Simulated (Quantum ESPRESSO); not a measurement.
# Strain and the band edges of Na3SBr (invented, antiperovskite type)

Wanted: volume and shear deformation potentials of Na3SBr (invented, antiperovskite type), with elastic constants from the same runs. The cell was relaxed beforehand at this level; its volume lies 28.9 % under that of the starting entry.

Program: Quantum ESPRESSO 7.5. Level of theory: DFT LDA, scalar-relativistic, plane waves, GBRV ultrasoft pseudopotentials. Results are calculated unless marked as measured.

## (1) The structure

Symmetry: Pm-3m, No. 221, cubic system. The conventional cell has a = 5.106 Å, b = 5.106 Å, c = 5.106 Å, α = 90.00°, β = 90.00°, γ = 90.00°. Nearest to Br lie 12 Na at 3.61 Å. Nearest to S lie 6 Na at 2.55 Å. Na has 2 S at 2.55 Å and 8 Na at 3.61 Å and 4 Br at 3.61 Å nearest. Farther neighbours and most contacts between anions are not listed.

## (2) Ground state

The self-consistent density of the unstrained cell, on which its band runs build.

File scf.in:

```
&CONTROL
  calculation = 'scf'
  prefix      = 'x'
  outdir      = './tmp'
  pseudo_dir  = './pseudo'
  tprnfor     = .true.
  tstress     = .true.
/
&SYSTEM
  ibrav       = 0
  nat         = 5
  ntyp        = 3
  ecutwfc     = 45.0
  ecutrho     = 270.0
  occupations = 'fixed'
  nbnd        = 22
/
&ELECTRONS
  conv_thr         = 1.0d-12
  mixing_beta      = 0.7
  electron_maxstep = 100
/
ATOMIC_SPECIES
 Br     79.9040  Br.upf
 S      32.0600  S.upf
 Na     22.9898  Na.upf
CELL_PARAMETERS angstrom
     5.105596298    0.000000000    0.000000000
     0.000000000    5.105596298    0.000000000
     0.000000000    0.000000000    5.105596298
ATOMIC_POSITIONS crystal
 Br     0.000000000   0.000000000   0.000000000
 S      0.500000000   0.500000000   0.500000000
 Na     0.500000000   0.500000000   0.000000000
 Na     0.500000000   0.000000000   0.500000000
 Na     0.000000000   0.500000000   0.500000000
K_POINTS automatic
 4 4 4 0 0 0
```

Command:

```console
$ OMP_NUM_THREADS=1 mpirun -n 4 pw.x -nk 4 -in scf.in > scf.out
```

Log:

```text
Program PWSCF v.7.5

     This program is part of the open-source Quantum ESPRESSO suite
     for quantum simulation of materials; please cite
         "P. Giannozzi et al., J. Phys.:Condens. Matter 21 395502 (2009);
         "P. Giannozzi et al., J. Phys.:Condens. Matter 29 465901 (2017);
         "P. Giannozzi et al., J. Chem. Phys. 152 154105 (2020);
     in publications or presentations arising from this work. More details at

     Message from routine setup:
[...]
Total force =     0.000000     Total SCF correction =     0.000000

     Computing stress (Cartesian axis) and pressure

          total   stress  (Ry/bohr**3)                   (kbar)     P=       -0.31
[...]
0.00000000  -0.00000210   0.00000000            0.00       -0.31        0.00
   0.00000000   0.00000000  -0.00000210            0.00        0.00       -0.31

     Writing all to output data dir ./tmp/x.save/ :
     XML data file, charge density, pseudopotentials, collected wavefunctions

   JOB DONE.
[key lines of the parts left out:]
!    total energy              =    -356.46262118 Ry
convergence has been achieved in  13 iterations
```

The job ended after 14 s (4 MPI ranks of Intel Xeon Platinum 8488C (Sapphire Rapids), shared host; peak memory 0.17 GiB).

A gap read on the k-mesh alone can miss the band edges.

This step gave:

```
free energy                  : -4849.9210 eV
energy per atom              : -969.9842 eV
volume per atom              : 26.62 Å³
pressure                     : -0.031 GPa
gap on the ground-state mesh : 2.403 eV
```

At this level the gap is 2.40 eV on the k-mesh of the self-consistent run, which can miss the band edges.

## (3) Effective masses

The curvature is taken from levels at small steps around each extremum, in 13 directions and at two step lengths.

File bands.in:

```
&CONTROL
  verbosity = 'high'
  calculation = 'bands'
  prefix      = 'x'
  outdir      = './tmp'
  pseudo_dir  = './pseudo'
/
&SYSTEM
  nbnd = 31
  ibrav       = 0
  nat         = 5
  ntyp        = 3
  ecutwfc     = 45.0
  ecutrho     = 270.0
  occupations = 'fixed'
/
&ELECTRONS
  diago_full_acc = .true.
  diago_thr_init = 1.0d-9
  conv_thr         = 1.0d-12
  mixing_beta      = 0.7
  electron_maxstep = 100
/
ATOMIC_SPECIES
 Br     79.9040  Br.upf
 S      32.0600  S.upf
 Na     22.9898  Na.upf
CELL_PARAMETERS angstrom
     5.105596298    0.000000000    0.000000000
     0.000000000    5.105596298    0.000000000
     0.000000000    0.000000000    5.105596298
ATOMIC_POSITIONS crystal
 Br     0.000000000   0.000000000   0.000000000
 S      0.500000000   0.500000000   0.500000000
 Na     0.500000000   0.500000000   0.000000000
 Na     0.500000000   0.000000000   0.500000000
 Na     0.000000000   0.500000000   0.500000000
K_POINTS crystal
 159
   0.000000000  0.000000000  0.000000000 1
   0.006500647  0.000000000  0.000000000 1
   0.000000000  0.006500647  0.000000000 1
   0.000000000  0.000000000  0.006500647 1
   0.004596652  0.004596652  0.000000000 1
   0.004596652 -0.004596652  0.000000000 1
   0.004596652  0.000000000  0.004596652 1
   0.004596652  0.000000000 -0.004596652 1
      [... 151 more points cut here ...]
```

Command:

```console
$ OMP_NUM_THREADS=1 mpirun -n 4 pw.x -nk 4 -in bands.in > bands.out
```

Log:

```text
[banner, memory and clock lines left out]
Program PWSCF v.7.5

     Atomic positions and unit cell read from directory:
     ./tmp/x.save/

     Message from routine setup:
     using ibrav=0 with symmetry is DISCOURAGED, use correct ibrav instead

     G-vector sticks info

     bravais-lattice index     =            0
     lattice parameter (alat)  =       9.6482  a.u.
     unit-cell volume          =     898.1234 (a.u.)^3
     number of atoms/cell      =            5
     number of atomic types    =            3
     number of electrons       =        40.00
[...]
9.0957   9.0964  10.4799  10.4800  10.4800  11.6218  11.6372

          k = 0.0000 0.0000 0.0065 (  4613 PWs)   bands (ev):

[...]
9.0957   9.0964  10.4799  10.4800  10.4800  11.6218  11.6372

     [... levels at further points cut ...]
          k = 0.0375-0.5375-0.5375 (  4561 PWs)   bands (ev):

[...]
-20.9722 -20.9722 -20.9384 -20.9167 -11.9674  -8.6062  -0.8898  -0.8831
    -0.0263   0.8337   0.8535   0.8933   5.3131   6.0162   7.5758   7.5928
     8.1163   8.1210  10.6161  11.1403  11.2574  11.7961  11.9176

     XML data file, pseudopotentials, collected wavefunctions
```

Elapsed: 75 s, on 4 MPI ranks; peak memory 0.11 GiB; 5 min of CPU time.

Numbers from this step:

```yaml
gap: 2.403 eV
least_direct_gap_at_the_extrema: 2.403 eV
```

Principal masses from central differences at 0.008 and 0.03 1/Å; none where several bands meet, where no mass tensor could be fitted or where the gap at the point is too small for a parabola; 0.04 and 0.08 1/Å away from Γ, extrapolated to zero step, since the plane-wave count jumps with k. Band extrema:

```tsv
band	point	k1	k2	k3	valleys in the zone	degeneracy	E - E_VBM (eV)	direct gap there (eV)	m1 (m_e)	m2 (m_e)	m3 (m_e)	DOS mass of one valley (m_e)	conductivity mass (m_e)	non-parabolicity (1/eV)
conduction	Γ	0	0	0	1	1	2.403	2.403	0.292	0.292	0.292	0.292	0.292	-
valence	Γ	0	0	0	1	3	0	2.403	-	-	-	-	-	-
valence	M	0	-0.5	-0.5	3	1	-0.1888	4.373	0.789	11.7	11.7	4.76	2.09	-
```

The refined gap is 2.403 eV, within a few meV of the value on the ground-state mesh. The valence top is threefold here, which spin–orbit coupling would split.

## (4) Ground state of the strained cell: uniform, +1 %

Uniform scaling of the cell gives the volume potentials and the stiffness against it.

The cell differs from the one that the last finished run ended in (a 5.106 → 5.157 Å, b 5.106 → 5.157 Å, c 5.106 → 5.157 Å).

scf.in: that of step 2 with these lines changed.

```diff
@@ -18,3 +18,3 @@
 &ELECTRONS
-  conv_thr         = 1.0d-12
+  conv_thr         = 1.0d-10
   mixing_beta      = 0.7
@@ -27,5 +27,5 @@
 CELL_PARAMETERS angstrom
-     5.105596298    0.000000000    0.000000000
-     0.000000000    5.105596298    0.000000000
-     0.000000000    0.000000000    5.105596298
+     5.156652261    0.000000000    0.000000000
+     0.000000000    5.156652261    0.000000000
+     0.000000000    0.000000000    5.156652261
 ATOMIC_POSITIONS crystal
```

Command:

```console
$ OMP_NUM_THREADS=1 mpirun -n 4 pw.x -nk 4 -in scf.in > scf.out
```

Log:

```text
[banner, memory and clock lines left out]
Program PWSCF v.7.5

     Message from routine setup:
     using ibrav=0 with symmetry is DISCOURAGED, use correct ibrav instead

     G-vector sticks info

     bravais-lattice index     =            0
     lattice parameter (alat)  =       9.7447  a.u.
     unit-cell volume          =     925.3374 (a.u.)^3
     number of atoms/cell      =            5
     number of atomic types    =            3
     number of electrons       =        40.00
[...]
atom    5 type  3   force =     0.00000000    0.00000000    0.00000000

     Total force =     0.000000     Total SCF correction =     0.000000

     Computing stress (Cartesian axis) and pressure

          total   stress  (Ry/bohr**3)                   (kbar)     P=       -6.88
[...]
0.00000000  -0.00004680   0.00000000            0.00       -6.88        0.00
   0.00000000   0.00000000  -0.00004680            0.00        0.00       -6.88

     XML data file, charge density, pseudopotentials, collected wavefunctions
[key lines of the parts left out:]
!    total energy              =    -356.46201364 Ry
convergence has been achieved in  12 iterations
```

Wall time 12 s (4 MPI ranks); peak memory 0.17 GiB.

The run ends at a pressure of -0.69 GPa.

## (5) Strained cell: uniform, +1 %

The levels at the band extrema in this cell.

File bands.in:

```
&CONTROL
  verbosity = 'high'
  calculation = 'bands'
  prefix      = 'x'
  outdir      = './tmp'
  pseudo_dir  = './pseudo'
/
&SYSTEM
  nbnd = 29
  ibrav       = 0
  nat         = 5
  ntyp        = 3
  ecutwfc     = 45.0
  ecutrho     = 270.0
  occupations = 'fixed'
/
&ELECTRONS
  diago_full_acc = .true.
  diago_thr_init = 1.0d-9
  conv_thr         = 1.0d-10
  mixing_beta      = 0.7
  electron_maxstep = 100
/
ATOMIC_SPECIES
 Br     79.9040  Br.upf
 S      32.0600  S.upf
 Na     22.9898  Na.upf
CELL_PARAMETERS angstrom
     5.156652261    0.000000000    0.000000000
     0.000000000    5.156652261    0.000000000
     0.000000000    0.000000000    5.156652261
ATOMIC_POSITIONS crystal
 Br     0.000000000   0.000000000   0.000000000
 S      0.500000000   0.500000000   0.500000000
 Na     0.500000000   0.500000000   0.000000000
 Na     0.500000000   0.000000000   0.500000000
 Na     0.000000000   0.500000000   0.500000000
K_POINTS crystal
 2
   0.000000000  0.000000000  0.000000000 1
   0.000000000  0.000000000  0.000000000 1
```

Command:

```console
$ OMP_NUM_THREADS=1 mpirun -n 4 pw.x -nk 4 -in bands.in > bands.out
```

Log:

```text
[banner, memory and clock lines left out]
Program PWSCF v.7.5

     Atomic positions and unit cell read from directory:
     ./tmp/x.save/

     Message from routine setup:
     using ibrav=0 with symmetry is DISCOURAGED, use correct ibrav instead

     Message from routine divide_et_impera:
     suboptimal parallelization: some nodes have no k-points

     G-vector sticks info

     bravais-lattice index     =            0
     lattice parameter (alat)  =       9.7447  a.u.
     unit-cell volume          =     925.3374 (a.u.)^3
     number of atoms/cell      =            5
[...]
-48.6968 -48.6936 -48.6936 -21.2339 -21.2339 -21.2339 -21.2228 -21.2228
   -21.2228 -21.1666 -21.1666 -21.1666 -12.1379  -8.9262  -0.4045  -0.4045
    -0.4045   0.8992   0.8992   0.8992   3.2577   5.9241   5.9241   8.8851
     8.8851   8.8851  10.1149  10.1149  10.1149

          k = 0.0000 0.0000 0.0000 (  4729 PWs)   bands (ev):

   -48.6968 -48.6936 -48.6936 -21.2339 -21.2339 -21.2339 -21.2228 -21.2228
   -21.2228 -21.1666 -21.1666 -21.1666 -12.1379  -8.9262  -0.4045  -0.4045
    -0.4045   0.8992   0.8992   0.8992   3.2577   5.9241   5.9241   8.8851
     8.8851   8.8851  10.1149  10.1149  10.1149

     XML data file, pseudopotentials, collected wavefunctions
```

It took 2.9 s on 4 MPI ranks; peak memory 0.16 GiB.

From the highest filled level of the list; bands 1 to 20 are filled. Levels at the listed points:

```tsv
k1	k2	k3	band 18 (eV)	band 19 (eV)	band 20 (eV)	band 21 (eV)	band 22 (eV)	band 23 (eV)
0	0	0	0	0	0	2.358	5.025	5.025
0	0	0	0	0	0	2.358	5.025	5.025
```

## (6) Ground state of the strained cell: uniform, -1 %

The opposite sign, so that central differences cancel the even orders.

The cell differs from the one that the last finished run ended in (a 5.157 → 5.055 Å, b 5.157 → 5.055 Å, c 5.157 → 5.055 Å).

scf.in: that of step 4 with these lines changed.

```diff
@@ -27,5 +27,5 @@
 CELL_PARAMETERS angstrom
-     5.156652261    0.000000000    0.000000000
-     0.000000000    5.156652261    0.000000000
-     0.000000000    0.000000000    5.156652261
+     5.054540335    0.000000000    0.000000000
+     0.000000000    5.054540335    0.000000000
+     0.000000000    0.000000000    5.054540335
 ATOMIC_POSITIONS crystal
```

Command:

```console
$ OMP_NUM_THREADS=1 mpirun -n 4 pw.x -nk 4 -in scf.in > scf.out
```

Log:

```text
[banner, memory and clock lines left out]
Program PWSCF v.7.5

     Message from routine setup:
     using ibrav=0 with symmetry is DISCOURAGED, use correct ibrav instead

     G-vector sticks info

     bravais-lattice index     =            0
     lattice parameter (alat)  =       9.5517  a.u.
     unit-cell volume          =     871.4482 (a.u.)^3
     number of atoms/cell      =            5
     number of atomic types    =            3
     number of electrons       =        40.00
[...]
atom    5 type  3   force =     0.00000000    0.00000000    0.00000000

     Total force =     0.000000     Total SCF correction =     0.000000

     Computing stress (Cartesian axis) and pressure

          total   stress  (Ry/bohr**3)                   (kbar)     P=        7.26
[...]
0.00000000   0.00004933   0.00000000            0.00        7.26        0.00
   0.00000000   0.00000000   0.00004933            0.00        0.00        7.26

     XML data file, charge density, pseudopotentials, collected wavefunctions
[key lines of the parts left out:]
!    total energy              =    -356.46191526 Ry
convergence has been achieved in  11 iterations
```

The job ended after 11 s (4 MPI ranks; peak memory 0.16 GiB).

The run ends at a pressure of 0.73 GPa.

## (7) Strained cell: uniform, -1 %

bands.in: that of step 5 with these lines changed.

```diff
@@ -28,5 +28,5 @@
 CELL_PARAMETERS angstrom
-     5.156652261    0.000000000    0.000000000
-     0.000000000    5.156652261    0.000000000
-     0.000000000    0.000000000    5.156652261
+     5.054540335    0.000000000    0.000000000
+     0.000000000    5.054540335    0.000000000
+     0.000000000    0.000000000    5.054540335
 ATOMIC_POSITIONS crystal
```

Command:

```console
$ OMP_NUM_THREADS=1 mpirun -n 4 pw.x -nk 4 -in bands.in > bands.out
```

Log:

```text
[banner, memory and clock lines left out]
Program PWSCF v.7.5

     Atomic positions and unit cell read from directory:
     ./tmp/x.save/

     Message from routine setup:
     using ibrav=0 with symmetry is DISCOURAGED, use correct ibrav instead

     Message from routine divide_et_impera:
     suboptimal parallelization: some nodes have no k-points

     G-vector sticks info

     bravais-lattice index     =            0
     lattice parameter (alat)  =       9.5517  a.u.
     unit-cell volume          =     871.4482 (a.u.)^3
     number of atoms/cell      =            5
[...]
-48.2118 -48.2074 -48.2074 -20.7552 -20.7552 -20.7552 -20.7382 -20.7382
   -20.7382 -20.6902 -20.6902 -20.6902 -11.8590  -8.6128  -0.1251  -0.1251
    -0.1251   1.2936   1.2936   1.2936   3.7430   6.3442   6.3442   9.3145
     9.3145   9.3145  10.8618  10.8618  10.8618

          k = 0.0000 0.0000 0.0000 (  4385 PWs)   bands (ev):

   -48.2118 -48.2074 -48.2074 -20.7552 -20.7552 -20.7552 -20.7382 -20.7382
   -20.7382 -20.6902 -20.6902 -20.6902 -11.8590  -8.6128  -0.1251  -0.1251
    -0.1251   1.2936   1.2936   1.2936   3.7430   6.3442   6.3442   9.3145
     9.3145   9.3145  10.8618  10.8618  10.8618

     XML data file, pseudopotentials, collected wavefunctions
```

Run time: 2.7 s. Hardware: 4 MPI ranks; peak memory 0.16 GiB; 9.8 s of CPU time.

From the highest filled level of the list; bands 1 to 20 are filled. Levels at the listed points:

```tsv
k1	k2	k3	band 18 (eV)	band 19 (eV)	band 20 (eV)	band 21 (eV)	band 22 (eV)	band 23 (eV)
0	0	0	0	0	0	2.45	5.051	5.051
0	0	0	0	0	0	2.45	5.051	5.051
```

## (8) Ground state of the strained cell: along z, +1 %

A stretch along z lowers the symmetry: it can split degenerate edges and shift valleys on the z axis against those on x and y.

The cell differs from the one that the last finished run ended in (a 5.055 → 5.106 Å, b 5.055 → 5.106 Å, c 5.055 → 5.157 Å).

scf.in: that of step 6 with these lines changed.

```diff
@@ -27,5 +27,5 @@
 CELL_PARAMETERS angstrom
-     5.054540335    0.000000000    0.000000000
-     0.000000000    5.054540335    0.000000000
-     0.000000000    0.000000000    5.054540335
+     5.105596298    0.000000000    0.000000000
+     0.000000000    5.105596298    0.000000000
+     0.000000000    0.000000000    5.156652261
 ATOMIC_POSITIONS crystal
```

Command:

```console
$ OMP_NUM_THREADS=1 mpirun -n 4 pw.x -nk 4 -in scf.in > scf.out
```

Log:

```text
[banner, memory and clock lines left out]
Program PWSCF v.7.5

     Message from routine setup:
     using ibrav=0 with symmetry is DISCOURAGED, use correct ibrav instead

     G-vector sticks info

     bravais-lattice index     =            0
     lattice parameter (alat)  =       9.6482  a.u.
     unit-cell volume          =     907.1046 (a.u.)^3
     number of atoms/cell      =            5
     number of atomic types    =            3
     number of electrons       =        40.00
[...]
atom    5 type  3   force =     0.00000000    0.00000000    0.00000000

     Total force =     0.000000     Total SCF correction =     0.000000

     Computing stress (Cartesian axis) and pressure

          total   stress  (Ry/bohr**3)                   (kbar)     P=       -2.56
[...]
0.00000000  -0.00000584   0.00000000            0.00       -0.86        0.00
   0.00000000   0.00000000  -0.00004042            0.00        0.00       -5.95

     XML data file, charge density, pseudopotentials, collected wavefunctions
[key lines of the parts left out:]
!    total energy              =    -356.46245204 Ry
convergence has been achieved in  11 iterations
```

Run time: 15 s. Hardware: 4 MPI ranks; peak memory 0.17 GiB; 58 s of CPU time.

The run ends at a pressure of -0.26 GPa.

## (9) Strained cell: along z, +1 %

bands.in: that of step 7 with these lines changed.

```diff
@@ -28,5 +28,5 @@
 CELL_PARAMETERS angstrom
-     5.054540335    0.000000000    0.000000000
-     0.000000000    5.054540335    0.000000000
-     0.000000000    0.000000000    5.054540335
+     5.105596298    0.000000000    0.000000000
+     0.000000000    5.105596298    0.000000000
+     0.000000000    0.000000000    5.156652261
 ATOMIC_POSITIONS crystal
```

Command:

```console
$ OMP_NUM_THREADS=1 mpirun -n 4 pw.x -nk 4 -in bands.in > bands.out
```

Log:

```text
[banner, memory and clock lines left out]
Program PWSCF v.7.5

     Atomic positions and unit cell read from directory:
     ./tmp/x.save/

     Message from routine setup:
     using ibrav=0 with symmetry is DISCOURAGED, use correct ibrav instead

     Message from routine divide_et_impera:
     suboptimal parallelization: some nodes have no k-points

     G-vector sticks info

     bravais-lattice index     =            0
     lattice parameter (alat)  =       9.6482  a.u.
     unit-cell volume          =     907.1046 (a.u.)^3
     number of atoms/cell      =            5
[...]
-48.5598 -48.5246 -48.5222 -21.0933 -21.0933 -21.0703 -21.0589 -21.0589
   -21.0516 -21.0263 -21.0009 -21.0009 -12.0477  -8.8251  -0.3311  -0.3059
    -0.3059   1.0229   1.0280   1.0280   3.4143   6.0268   6.0965   9.0053
     9.0053   9.0663  10.3199  10.3765  10.3765

          k = 0.0000 0.0000 0.0000 (  4665 PWs)   bands (ev):

   -48.5598 -48.5246 -48.5222 -21.0933 -21.0933 -21.0703 -21.0589 -21.0589
   -21.0516 -21.0263 -21.0009 -21.0009 -12.0477  -8.8251  -0.3311  -0.3059
    -0.3059   1.0229   1.0280   1.0280   3.4143   6.0268   6.0965   9.0053
     9.0053   9.0663  10.3199  10.3765  10.3765

     XML data file, pseudopotentials, collected wavefunctions
```

The job ended after 2.8 s (4 MPI ranks; peak memory 0.16 GiB; 10 s of CPU time).

From the highest filled level of the list; bands 1 to 20 are filled. Levels at the listed points:

```tsv
k1	k2	k3	band 18 (eV)	band 19 (eV)	band 20 (eV)	band 21 (eV)	band 22 (eV)	band 23 (eV)
0	0	0	-0.0051	0	0	2.386	4.999	5.069
0	0	0	-0.0051	0	0	2.386	4.999	5.069
```

[end of part 1 of 2]

[Launcher and loader lines and one remark on files are left out of these logs.]

[Logs are printed without paths, hosts, clocks, repeated set-up lines and the standing remarks that a program may print on its own settings, such as how far it seeks lower states.]

[Hosts, paths, dates, database ids (printed as entryN), source tags and the programs' standing remarks are cut or masked in the printed files.]
